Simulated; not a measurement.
# Offsets and T(E) for GaSb/InP, part 3 of 3

Wanted: offsets, T(E) and decay with thickness for GaSb/InP. The lead is GaSb zinc blende(111) and the layer set into it InP zinc blende(111), on a common net of side 4.398 Å (+0.0 % and +4.4 % against typed lattice constants near PBE's). Layer spacings come from each crystal relaxed along the normal on that net, and the joins take bond lengths estimated from both crystals. The first steps treat the bulk crystals alone. r2SCAN has lattice constants of its own, so the true strain differs.

r2SCAN DFT, plane waves, PAW files (the session's first sound run).

So far. Step 12 (Relaxation): The largest force component on a free atom ends at 0.013 eV/Å. Step 13 (T(E) with relaxed joins, stack GaSb 10 / InP 6, barrier …): At the listed wavevectors the lead's channels close after +0.11 eV and open again at +0.31 eV (grid energies). At +0.51 eV, 0.2 eV over the upper of these grid energies, the mean transmission is 0.48, and at -0.09 eV it is 0.78. In the worse lead the potential repeats within 19 meV, which the program lets pass.

### 14. Band offsets on the relaxed joins

This step: Band offsets by the line-up of averaged potentials, r2SCAN DFT, plane waves, PAW files.

The spacings at the joins set the interface dipole, so the alignment is repeated on the relaxed stack.

Contents of align.yaml:

```yaml
offset:
  left: { bulk: { run: GaSb.run }, window: [4.874, 10.627], period: 3.5127 }
  right: { bulk: { run: InP.run }, window: [19.845, 23.261], period: 3.3137 }
  interface: { run: relaxed.run, axis: 3 }
```

Run with:

```console
> dft align-bands align.yaml -- --threads 4 --pin off
```

It took 0.07 s on 4 threads of Arm Neoverse V2, shared host.

This step gave:

- valence-band offset: -0.6812 eV
- conduction-band offset: -0.4943 eV
- line-up of the mean potentials: -1.195 eV
- climb of the potential across the left window: 0.02308 eV
- climb of the potential across the right window: -0.009754 eV

The valence offset is -0.68 eV. Inside the windows the averaged potential varies by 0.023 eV at most, within the program's limit of 0.03 eV. By hand: the valence edge lies +2.294 eV from the mean potential in the first crystal and +2.808 eV in the second, and the means differ by -1.195 eV across the join, so the offset is (+2.808) − (+2.294) + (-1.195) = -0.681 eV.

### 15. A check of the settings

In this try the input is made faulty on purpose, to show what that does.

This step: r2SCAN DFT, plane waves, PAW files; ballistic transmission by layer matching, the first crystal as both leads; changed: scf.max_iter = 1.

System of this step: GaSb (10) / InP (2). The cell holds 12 atoms: 5 Sb, 5 Ga, 1 P and 1 In. Cell: a = 4.398 Å, b = 4.398 Å, c = 20.877 Å, α = 90.0°, β = 90.0°, γ = 120.0°. Regions: 0: GaSb, 10 atoms (5 Sb and 5 Ga); 1: InP, 2 atoms (1 P and 1 In). The structure's axis is c.

Contents of input.yaml:

```yaml
crystal:
  lattice:
    - [4.398, 0.0, 0.0]
    - [-2.199, 3.8087797258, 0.0]
    - [0.0, 0.0, 20.8771942343]
  atoms:
    - { symbol: Sb, position: [0.0, 0.0, 0.0] }
    - { symbol: Ga, position: [0.3333333333, 0.6666666667, 0.0410290566] }
    - { symbol: Sb, position: [0.3333333333, 0.6666666667, 0.1682555958] }
    - { symbol: Ga, position: [0.6666666667, 0.3333333333, 0.2092846524] }
    - { symbol: Sb, position: [0.6666666667, 0.3333333333, 0.3365111916] }
    - { symbol: Ga, position: [0.0, 0.0, 0.3775402483] }
    - { symbol: Sb, position: [0.0, 0.0, 0.5047667875] }
    - { symbol: Ga, position: [0.3333333333, 0.6666666667, 0.5457958441] }
    - { symbol: Sb, position: [0.3333333333, 0.6666666667, 0.6730223833] }
    - { symbol: Ga, position: [0.6666666667, 0.3333333333, 0.7140514399] }
    - { symbol: P, position: [0.6666666667, 0.3333333333, 0.8266329621] }
    - { symbol: In, position: [0.0, 0.0, 0.8625109162] }
kpoints:
  mp_grid: { grid: [6, 6, 1] }
scf:
  occupations: { method: fermi_dirac, width: 0.02585 }
  max_iter: 1
hamiltonian:
  xc: r2scan
output:
  eigenvalues: true
  transmission:
    leads: [[4, 6]]
    kpoints: [[0.0, 0.0], [-0.0208, 0.0104]]
    e_range: [-1.59, 2.11]
    de: 0.05
  write_potential: true
  write_density: true
  volumetric_format: npy
```

Run with:

```console
> dft run input.yaml --threads 4 --pin off --max-ram 10240MiB --backend cpu --events-out ev --progress --plain --runs-dir out
```

Run time: 5.8 s. Hardware: 4 threads; peak memory 1.7 GiB.

The run stopped without converging, so none of its numbers is a property of the system.

The program's message: “Error: did not converge after 1 iterations: dr2 = 1.05e-1 (threshold 1.00e-7), under the density mixer `msr1`, which `scf.mixing.algorithm: auto` chose by the deck's other keys (type `scf.mixing.algor …”

The fault put into the input: too few SCF iterations (scf.max_iter = 1).

### 16. A repeat with changed settings

This step: r2SCAN DFT, plane waves, PAW files; ballistic transmission by layer matching, the first crystal as both leads; changed: scf.convergence.dr2_threshold = 1e-05, total_charge = -1.

This run repeats an earlier one, its twin (the barrier run, GaSb 10 / InP 2), with two settings changed (scf.convergence.dr2_threshold, total_charge; files written aside). It is meant to test whether the numerical route changes the result or only the time and what a charged cell does. Where the input is shown as a difference, that is against the step before, not the twin.

Edit input.yaml of step 15 so:

```diff
@@ -22,3 +22,4 @@
   occupations: { method: fermi_dirac, width: 0.02585 }
-  max_iter: 1
+  max_iter: 120
+  convergence: { dr2_threshold: 1.0e-05 }
 hamiltonian:
@@ -35 +36,2 @@
   volumetric_format: npy
+total_charge: -1
```

Wall time 29 s (4 threads); peak memory 1.8 GiB.

Residual by cycle:

cycle, log10 residual and a bar from the least value:
```
        1        0.9 ##############################
        2       -0.4 #######################
        3       -0.6 #######################
        4       -1.5 ##################
        5       -2.6 #############
        6       -3.3 #########
        7       -4.0 ######
        8       -5.2
```

The run finished with changed settings (scf.convergence.dr2_threshold = 1e-05 and total_charge = -1); it serves as a test.

The mean transmission between -1.59 and +2.11 eV is 0.475 against 0.761 in the twin: a change of -38 %.

Side by side:

| quantity | this run | sound run | difference |
| --- | --- | --- | --- |
| free energy (eV) | -57812.95 | -57820.88 | 7.93 |
| Fermi energy (eV) | 8.2184 | 7.0387 | 1.18 |
| potential step in the lower lead (meV) | 39.2 | 18.9 | 20.3 |

One result that differs is the potential step in the lower lead, 39.2 meV against 18.9 meV.

### 17. What came out

* valence-band offset (barrier less lead): -0.692 eV
* conduction-band offset (barrier less lead): -0.505 eV
* valence-band offset, relaxed joins: -0.681 eV
* conduction-band offset, relaxed joins: -0.494 eV

On joins as laid the valence offset is -0.69 eV and the conduction offset -0.51 eV. The gap is broken (type III): one crystal's valence edge lies above the other's conduction edge. The offsets join the lowest edges, whatever their valley, so carriers of one wavevector can meet a higher barrier. On relaxed joins the offsets are -0.68 and -0.49 eV, of the same type. r2SCAN still narrows gaps, if less than LDA and GGA do, and that error enters the offsets. The transmission is the mean over the listed wavevectors alone, without spin-orbit coupling.

[Logs are printed without paths, hosts, clocks, repeated set-up lines and the standing remarks that a program may print on its own settings, such as how far it seeks lower states.]

[Hosts, paths, dates, database ids (printed as entryN), source tags and the programs' standing remarks are cut or masked in the printed files.]
